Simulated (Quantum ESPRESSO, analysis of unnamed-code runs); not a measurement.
# Vibrations at O_i in Si (Fd-3m) from displaced atoms (Quantum ESPRESSO)

Aim: the highest vibrational modes at O_i in Si (Fd-3m), charge 0, from forces under small displacements. Model: a cell of 54 host atoms with 1 O put in.

Main program and level: Quantum ESPRESSO 7.5; Quantum ESPRESSO plane-wave DFT, LDA, GBRV 1.5 LDA potentials; relaxation and finite-displacement force constants of a defect supercell.

## 1. The starting structure

The cell holds 55 atoms: 54 Si and 1 O. Cell: a = 11.456 Å, b = 11.456 Å, c = 11.456 Å, α = 60.0°, β = 60.0°, γ = 60.0°. It derives from Si. Nearest the centre at fractional (0.375, 0.375, 0.375): O55 at 0.45 Å, Si27 at 1.16 Å, Si28 at 1.17 Å, Si33 at 2.91 Å, Si29 at 2.93 Å, Si26 at 2.94 Å, Si45 at 2.94 Å, Si10 at 2.94 Å.

The host's cell was relaxed beforehand at this level; the supercell's shortest repeat is 11.5 Å, and it is sampled at the zone centre.

## 2. Relaxation

Harmonic modes want a structure without forces; the start is slightly displaced and has no symmetry.

pw.in

```
&CONTROL
  calculation = 'relax'
  prefix = 'pwscf'
  outdir = './tmp'
  pseudo_dir = './pseudo'
  tprnfor = .true.
  disk_io = 'low'
  nstep = 90
  forc_conv_thr = 0.00047
  etot_conv_thr = 0.0001
/
&SYSTEM
  ibrav = 0
  nat = 55
  ntyp = 2
  ecutwfc = 45
  ecutrho = 360
  nbnd = 119
  occupations = 'smearing'
  smearing = 'fd'
  degauss = 0.00073499
  nosym = .true.
/
&ELECTRONS
  conv_thr = 6d-08
  electron_maxstep = 100
  mixing_beta = 0.5
/
&IONS
  ion_dynamics = 'bfgs'
/
ATOMIC_SPECIES
Si    28.0850 si_lda_v1.uspp.F.UPF
O     15.9990 o_lda_v1.2.uspp.F.UPF
CELL_PARAMETERS angstrom
   0.0000000000    8.1005831178    8.1005831178
   8.1005831178    0.0000000000    8.1005831178
   8.1005831178    8.1005831178    0.0000000000
ATOMIC_POSITIONS crystal
Si     0.0000216443   -0.0005292705    0.0005315484
Si     0.0828188097    0.0820116066    0.0830059346
Si     0.0007294522   -0.0016408802    0.3350855825
Si     0.0846917577    0.0826357632    0.4162152919
Si    -0.0009861643    0.0009319982    0.6659298660
Si     0.0810213391    0.0847979520    0.7498228872
Si    -0.0011388532    0.3310618116   -0.0012490077
Si     0.0826286702    0.4178736351    0.0816910423
Si    -0.0026483665    0.3313213692    0.3356355563
Si     0.0838920903    0.4163177261    0.4160180996
Si     0.0000683871    0.3314530043    0.6657136149
Si     0.0843167822    0.4141878909    0.7509810368
Si     0.0003085992    0.6652774037    0.0013290419
Si     0.0835980808    0.7498533584    0.0832731344
Si     0.0024628037    0.6667200215    0.3310115199
Si     0.0856719440    0.7478823994    0.4159193908
Si     0.0031517607    0.6649263964    0.6672191143
Si     0.0850466310    0.7493545691    0.7484246854
Si     0.3340788121   -0.0008686502    0.0005190788
Si     0.4167551906    0.0819936730    0.0859085483
Si     0.3328341306    0.0007348680    0.3329746208
Si     0.4170478401    0.0825888602    0.4152127897
Si     0.3323361184   -0.0014535860    0.6697845104
Si     0.4161566349    0.0801539645    0.7517079149
Si     0.3348359084    0.3341583962   -0.0016827231
Si     0.4153841727    0.4172666618    0.0840099202
Si     0.3345792620    0.3312948229    0.3349085523
Si     0.4171624634    0.4159472371    0.4168237657
Si     0.3324738541    0.3341714780    0.6654632071
Si     0.4187616987    0.4157809707    0.7500643084
Si     0.3336598423    0.6657108149    0.0009111446
Si     0.4162276765    0.7515192501    0.0837623251
Si     0.3332864563    0.6635874648    0.3340221642
Si     0.4174359858    0.7475642682    0.4153335421
Si     0.3344897136    0.6639701691    0.6696669438
Si     0.4178909867    0.7496886018    0.7491560303
Si     0.6672897132    0.0006777172   -0.0010043715
Si     0.7484882896    0.0846984222    0.0829309670
Si     0.6658982661    0.0012495495    0.3321491252
Si     0.7518727995    0.0818174450    0.4165938611
Si     0.6659269563    0.0005200783    0.6663119588
Si     0.7511380464    0.0828671641    0.7467669054
Si     0.6678046209    0.3289620998    0.0004297264
Si     0.7492377915    0.4188713474    0.0825299193
Si     0.6662790673    0.3360340046    0.3308751469
Si     0.7483506481    0.4178088028    0.4181941664
Si     0.6669289639    0.3351053096    0.6645986618
Si     0.7497207656    0.4154769394    0.7501844442
Si     0.6672271979    0.6684338740   -0.0029265185
Si     0.7510493076    0.7489753658    0.0840726407
Si     0.6664884269    0.6658075162    0.3329066439
Si     0.7493675014    0.7500771280    0.4166042767
Si     0.6687274316    0.6676687508    0.6631118502
Si     0.7499578417    0.7506667917    0.7480902733
O      0.3353437802    0.4142700960    0.3751497760
K_POINTS gamma
```

Command:

```
$ OMP_NUM_THREADS=1 mpirun -n 4 pw.x -in pw.in > pw.out
```

The program printed:

```text
[shortened: banners, details of potentials and solvers, and blank lines are left out]
     gamma-point specific algorithms are used
     bravais-lattice index     =            0
     lattice parameter (alat)  =      21.6486  a.u.
     unit-cell volume          =    7174.2325 (a.u.)^3
     number of atoms/cell      =           55
     number of atomic types    =            2
     number of electrons       =       222.00
     number of Kohn-Sham states=          119
     kinetic-energy cutoff     =      45.0000  Ry
     charge density cutoff     =     360.0000  Ry
     scf convergence threshold =      6.0E-08
     mixing beta               =       0.5000
     number of iterations used =            8  plain     mixing
     energy convergence thresh.=      1.0E-04
     force convergence thresh. =      4.7E-04
     Exchange-correlation= SLA  PZ   NOGX NOGC
                           (   1   1   0   0   0   0   0)
     nstep                     =           90
     crystal axes: (cart. coord. in units of alat)
               a(1) = (   0.000000   0.707107   0.707107 )
               a(2) = (   0.707107   0.000000   0.707107 )
               a(3) = (   0.707107   0.707107   0.000000 )
     PseudoPot. # 1 for Si read from file:
     si_lda_v1.uspp.F.UPF
     Pseudo is Ultrasoft + core correction, Zval =  4.0
[...]
PseudoPot. # 2 for O  read from file:
     o_lda_v1.2.uspp.F.UPF
     Pseudo is Ultrasoft + core correction, Zval =  6.0
[...]
atomic species   valence    mass     pseudopotential
     Si                4.00    28.08500     Si( 1.00)
     O                 6.00    15.99900     O ( 1.00)
     No symmetry found
     site n.     atom                  positions (alat units)
         1        Si     tau(   1) = (   0.0000016   0.0003912  -0.0003589  )
         2        Si     tau(   2) = (   0.1166850   0.1172558   0.1165527  )
         3        Si     tau(   3) = (   0.2357810   0.2374571  -0.0006445  )
         4        Si     tau(   4) = (   0.3527410   0.3541948   0.1183184  )
[...]
number of k points=     1  Fermi-Dirac smearing, width (Ry)=  0.0007
                       cart. coord. in units 2pi/alat
        k(    1) = (   0.0000000   0.0000000   0.0000000), wk =   2.0000000
     Dense  grid:   413775 G-vectors     FFT dimensions: ( 135, 135, 135)
     Smooth grid:   146111 G-vectors     FFT dimensions: (  96,  96,  96)
     starting charge     221.9674, renormalised to     222.0000
     Self-consistent Calculation
     iteration #  1     ecut=    45.00 Ry     beta= 0.50
     total energy              =    -550.06961907 Ry
     estimated scf accuracy    <       2.90965378 Ry
     iteration #  2     ecut=    45.00 Ry     beta= 0.50
     total energy              =    -550.28334637 Ry
     estimated scf accuracy    <       0.48533319 Ry
     iteration #  3     ecut=    45.00 Ry     beta= 0.50
     total energy              =    -550.31251607 Ry
     estimated scf accuracy    <       0.11136056 Ry
[...]
estimated scf accuracy    <       0.00000019 Ry
[... 196 further cycles ...]
     iteration #  5     ecut=    45.00 Ry     beta= 0.50
     total energy              =    -551.18970031 Ry
     estimated scf accuracy    <          6.4E-09 Ry
     iteration #  6     ecut=    45.00 Ry     beta= 0.50
     total energy              =    -551.18970031 Ry
     estimated scf accuracy    <          1.1E-09 Ry
     iteration #  7     ecut=    45.00 Ry     beta= 0.50
     End of self-consistent calculation
          k = 0.0000 0.0000 0.0000 ( 18331 PWs)   bands (ev):
   -14.0800  -5.7412  -4.8566  -4.4069  -4.4053  -4.3993  -4.3732  -4.3727
    -4.3667  -4.1655  -4.0828  -3.8672  -3.8648  -3.8413  -3.8371  -3.4290
    -3.2972  -2.4934  -2.4835  -2.4832  -2.4780  -2.4497  -2.4449  -2.4349
    -2.4271  -2.4242  -2.4174  -1.7989  -1.6972  -0.6183  -0.6105  -0.5363
[...]
the Fermi energy is     6.5626 ev
!    total energy              =    -551.18970031 Ry
     estimated scf accuracy    <          1.9E-10 Ry
     smearing contrib. (-TS)   =      -0.00000000 Ry
     internal energy E=F+TS    =    -551.18970031 Ry
     The total energy is F=E-TS. E is the sum of the following terms:
     one-electron contribution =     109.37857095 Ry
     hartree contribution      =      50.64681829 Ry
     xc contribution           =    -241.48620705 Ry
     ewald contribution        =    -469.72888250 Ry
     convergence has been achieved in   7 iterations
     Forces acting on atoms (cartesian axes, Ry/au):
     atom    1 type  1   force =    -0.00022510    0.00010795   -0.00026907
     atom    2 type  1   force =    -0.00015651    0.00031944    0.00023193
     atom    3 type  1   force =     0.00001302    0.00003890    0.00022311
     atom    4 type  1   force =    -0.00015294    0.00005876   -0.00007992
[...]
Total force =     0.002139     Total SCF correction =     0.000022
     Energy error            =      1.4E-05 Ry
     Gradient error          =      4.8E-04 Ry/Bohr
     number of scf cycles    =  27
     number of bfgs steps    =  26
     energy             old  =    -551.1896867432 Ry
     energy             new  =    -551.1897003140 Ry
     CASE: energy            _new < energy            _old
     new trust radius        =       0.0019458705 bohr
     new conv_thr            =       0.0000000006 Ry
ATOMIC_POSITIONS (crystal)
Si               0.0017154578       -0.0036578843       -0.0006814994
Si               0.0837241324        0.0807359418        0.0822610598
Si               0.0015004422       -0.0062850339        0.3327182499
Si               0.0784700574        0.0835950153        0.4156375294
[...]
Self-consistent Calculation
     iteration #  1     ecut=    45.00 Ry     beta= 0.50
     total energy              =    -551.18970651 Ry
     estimated scf accuracy    <       0.00000250 Ry
     iteration #  2     ecut=    45.00 Ry     beta= 0.50
     total energy              =    -551.18970682 Ry
     estimated scf accuracy    <       0.00000047 Ry
     iteration #  3     ecut=    45.00 Ry     beta= 0.50
     total energy              =    -551.18970677 Ry
     estimated scf accuracy    <       0.00000019 Ry
[...]
estimated scf accuracy    <       0.00000004 Ry
     iteration #  5     ecut=    45.00 Ry     beta= 0.50
     total energy              =    -551.18970680 Ry
     estimated scf accuracy    <          1.3E-09 Ry
     iteration #  6     ecut=    45.00 Ry     beta= 0.50
     total energy              =    -551.18970680 Ry
     estimated scf accuracy    <          6.4E-10 Ry
     iteration #  7     ecut=    45.00 Ry     beta= 0.50
     End of self-consistent calculation
          k = 0.0000 0.0000 0.0000 ( 18331 PWs)   bands (ev):
   -14.0785  -5.7411  -4.8565  -4.4068  -4.4054  -4.3992  -4.3732  -4.3727
    -4.3666  -4.1647  -4.0831  -3.8672  -3.8649  -3.8414  -3.8371  -3.4291
    -3.2966  -2.4935  -2.4834  -2.4830  -2.4780  -2.4495  -2.4450  -2.4348
    -2.4275  -2.4242  -2.4176  -1.7990  -1.6963  -0.6184  -0.6107  -0.5362
[...]
the Fermi energy is     6.5619 ev
!    total energy              =    -551.18970680 Ry
     estimated scf accuracy    <          1.2E-10 Ry
     smearing contrib. (-TS)   =      -0.00000000 Ry
     internal energy E=F+TS    =    -551.18970680 Ry
     The total energy is F=E-TS. E is the sum of the following terms:
     one-electron contribution =     109.37611555 Ry
     hartree contribution      =      50.64820711 Ry
     xc contribution           =    -241.48584219 Ry
     ewald contribution        =    -469.72818728 Ry
     convergence has been achieved in   7 iterations
     Forces acting on atoms (cartesian axes, Ry/au):
     atom    1 type  1   force =    -0.00015447    0.00024926   -0.00010419
     atom    2 type  1   force =    -0.00010292    0.00024231    0.00017036
     atom    3 type  1   force =     0.00002499   -0.00008136    0.00013830
     atom    4 type  1   force =    -0.00002464   -0.00002968   -0.00000823
[...]
Total force =     0.001463     Total SCF correction =     0.000021
     Energy error            =      6.5E-06 Ry
     Gradient error          =      3.5E-04 Ry/Bohr
     bfgs converged in  28 scf cycles and  27 bfgs steps
     (criteria: energy <  1.0E-04 Ry, force <  4.7E-04 Ry/Bohr)
     End of BFGS Geometry Optimization
     Final energy             =    -551.1897068041 Ry
Begin final coordinates
ATOMIC_POSITIONS (crystal)
Si               0.0017154578       -0.0036578843       -0.0006814994
Si               0.0837241324        0.0807359418        0.0822610598
Si               0.0015004422       -0.0062850339        0.3327182499
Si               0.0784700574        0.0835950153        0.4156375294
[...]
End final coordinates
   JOB DONE.
```

Run time: 14 min. Hardware: 4 MPI ranks of Arm Neoverse V2, shared host; peak memory 2.8 GiB; 58 min of CPU time.

Step by step (22 of 28):

```
step  energy less that of the first step (eV)
   0                                   0.0000
   1                                 -10.4105
   3                                 -11.2326
   4                                 -11.4140
   5                                 -11.4579
   6                                 -11.5013
   8                                 -11.5572
   9                                 -11.5753
  10                                 -11.5867
  12                                 -11.5952
  13                                 -11.5987
  14                                 -11.6031
  15                                 -11.6076
  17                                 -11.6120
  18                                 -11.6130
  19                                 -11.6136
  21                                 -11.6143
  22                                 -11.6147
  23                                 -11.6150
  24                                 -11.6153
  26                                 -11.6158
  27                                 -11.6159
```

The atoms that moved most (Å):

```
atom      dx      dy      dz  length
Si27  -0.202  -0.279  -0.224   0.411
Si28   0.255   0.196   0.226   0.393
Si33   0.149   0.071   0.174   0.240
Si10  -0.075  -0.137  -0.155   0.220
Si34   0.166   0.025   0.137   0.217
 Si9  -0.029  -0.141  -0.091   0.170
Si29   0.060   0.114   0.025   0.131
Si26  -0.108  -0.054  -0.020   0.123
```

First to last step the energy falls by 11.616 eV; the largest move, 0.41 Å, is that of Si27.

## 3. Displaced atoms

Forces at +u and −u give one row of force constants by a central difference; the threshold is tighter, since small differences of forces are read.

5 atoms, the light atom and those nearest to it (Si10, Si27, Si28, Si33 and O55) are moved by ±0.015 Å along x, y and z, one at a time: 30 runs. The first:

pw.in

```
&CONTROL
  calculation = 'scf'
  prefix = 'pwscf'
  outdir = './tmp'
  pseudo_dir = './pseudo'
  tprnfor = .true.
  disk_io = 'low'
/
&SYSTEM
  ibrav = 0
  nat = 55
  ntyp = 2
  ecutwfc = 45
  ecutrho = 360
  nbnd = 119
  occupations = 'smearing'
  smearing = 'fd'
  degauss = 0.00073499
  nosym = .true.
/
&ELECTRONS
  conv_thr = 1d-09
  electron_maxstep = 100
  mixing_beta = 0.5
  startingpot = 'file'
  startingwfc = 'file'
/
ATOMIC_SPECIES
Si    28.0850 si_lda_v1.uspp.F.UPF
O     15.9990 o_lda_v1.2.uspp.F.UPF
CELL_PARAMETERS angstrom
   0.0000000000    8.1005831178    8.1005831178
   8.1005831178    0.0000000000    8.1005831178
   8.1005831178    8.1005831178    0.0000000000
ATOMIC_POSITIONS crystal
Si     0.0017154578   -0.0036578843   -0.0006814994
Si     0.0837241324    0.0807359418    0.0822610598
[... 19 atom lines left out ...]
Si     0.4191063375    0.0803983651    0.4181441080
[... 4 atom lines left out ...]
Si     0.3160551330    0.3221848009    0.3190409527
Si     0.4274763824    0.4335828827    0.4306932346
Si     0.3373543959    0.3323979461    0.6745955235
[... 15 atom lines left out ...]
Si     0.6692059345    0.3306645493    0.3312658957
[... 9 atom lines left out ...]
O      0.3284470161    0.4202233216    0.3758372245
K_POINTS gamma
```

The program printed:

```text
[shortened: banners, details of potentials and solvers, and blank lines are left out]
[banner, memory and clock lines left out]
     gamma-point specific algorithms are used
     bravais-lattice index     =            0
     lattice parameter (alat)  =      21.6486  a.u.
     unit-cell volume          =    7174.2325 (a.u.)^3
     number of atoms/cell      =           55
     number of atomic types    =            2
     number of electrons       =       222.00
     number of Kohn-Sham states=          119
     kinetic-energy cutoff     =      45.0000  Ry
     charge density cutoff     =     360.0000  Ry
     scf convergence threshold =      1.0E-09
     mixing beta               =       0.5000
     number of iterations used =            8  plain     mixing
     Exchange-correlation= SLA  PZ   NOGX NOGC
                           (   1   1   0   0   0   0   0)
     crystal axes: (cart. coord. in units of alat)
               a(1) = (   0.000000   0.707107   0.707107 )
[...]
The initial density is read from file :
     ./tmp/pwscf.save/charge-density
     Self-consistent Calculation
     iteration #  1     ecut=    45.00 Ry     beta= 0.50
     total energy              =    -551.18833714 Ry
     estimated scf accuracy    <       0.00342617 Ry
     iteration #  2     ecut=    45.00 Ry     beta= 0.50
[...]
total energy              =    -551.18957887 Ry
     estimated scf accuracy    <          1.1E-09 Ry
     iteration # 10     ecut=    45.00 Ry     beta= 0.50
[...]
k = 0.0000 0.0000 0.0000 ( 18331 PWs)   bands (ev):
   -14.0765  -5.7411  -4.8519  -4.4072  -4.4041  -4.3992  -4.3745  -4.3734
[...]
the Fermi energy is     6.5618 ev
!    total energy              =    -551.18957887 Ry
     estimated scf accuracy    <          3.1E-10 Ry
[...]
convergence has been achieved in  10 iterations
     Forces acting on atoms (cartesian axes, Ry/au):
     atom    1 type  1   force =    -0.00004290    0.00023936   -0.00011012
[...]
Total force =     0.010882     Total SCF correction =     0.000035
```

Elapsed: 36 s, on 4 MPI ranks; peak memory 2.3 GiB; 2.4 min of CPU time.

Force on O55 when it is itself moved (eV/Å):

```
move       Fx       Fy       Fz
  −x   0.3114   0.2184   0.2478
  +x  -0.2863  -0.2171  -0.2360
  −y   0.2201   0.2871   0.2370
  +y  -0.2155  -0.3062  -0.2491
  −z   0.2496   0.2379   0.2527
  +z  -0.2341  -0.2482  -0.2532
```

The 30 runs took 19 min together.

## 4. The modes

The force constants among the moved atoms are symmetrised, corrected on the diagonal by the sum over all atoms, weighted by the masses and diagonalised.

Frequencies (cm⁻¹): 131, 185, 202, 256, 259, 347, 349, 386, 391, 397, 404, 484, 486, 604, 1034.

The highest, neighbours within 1.3 cm⁻¹ together:

```
mode (cm⁻¹)  modes   mostly on  share
       1034      1         O55   0.79
        604      1  2 Si atoms   0.86
        485      2  4 Si atoms   1.00
        404      1  4 Si atoms   1.00
        397      1  4 Si atoms   0.99
        391      1  2 Si atoms   0.98
        386      1  2 Si atoms   0.95
        349      1  4 Si atoms   1.00
```

With one mass changed (modes that lie mostly on that atom and can be followed):

```
atom  new mass (u)  mode (cm⁻¹)  with the new mass (cm⁻¹)  old over new
 O55        17.999         1034                       987         1.047
 O55        17.999          202                       193         1.043
 O55        17.999          130                       123         1.058
```

## 5. Results

```
atoms displaced      : 5
highest modes        : 1034, 604, 485 (2 modes), 404 cm⁻¹
highest mode lies on : O55, share 0.79
```

What this shows: The highest mode lies at 1034 cm⁻¹, with a share of 0.79 on O55. In the relaxed cell the nearest neighbours of O55 are Si27 at 1.64 Å, Si28 at 1.64 Å and Si10 at 2.82 Å. A mass of 18.00 u on O55 moves the 1034 cm⁻¹ mode to 987 cm⁻¹, a ratio of 1.047 against 1.061 for the atom alone on a fixed wall. The host's spectrum isn't part of this session; modes inside it are discrete here only because the other atoms are held. The runs told in this session's steps took 33 min of wall time together, on 4 MPI ranks. Limits: harmonic modes at zero temperature, one cell at the zone centre, and LDA's own bond lengths, which move frequencies by a few per cent; hydrogen in a bridge or a short hydrogen bond is strongly anharmonic, and modes on the outer displaced atoms depend on the cut.

[Logs are printed without paths, hosts, clocks, repeated set-up lines and the standing remarks that a program may print on its own settings, such as how far it seeks lower states.]

[Hosts, paths, dates, database ids (printed as entryN), source tags and the programs' standing remarks are cut or masked in the printed files.]
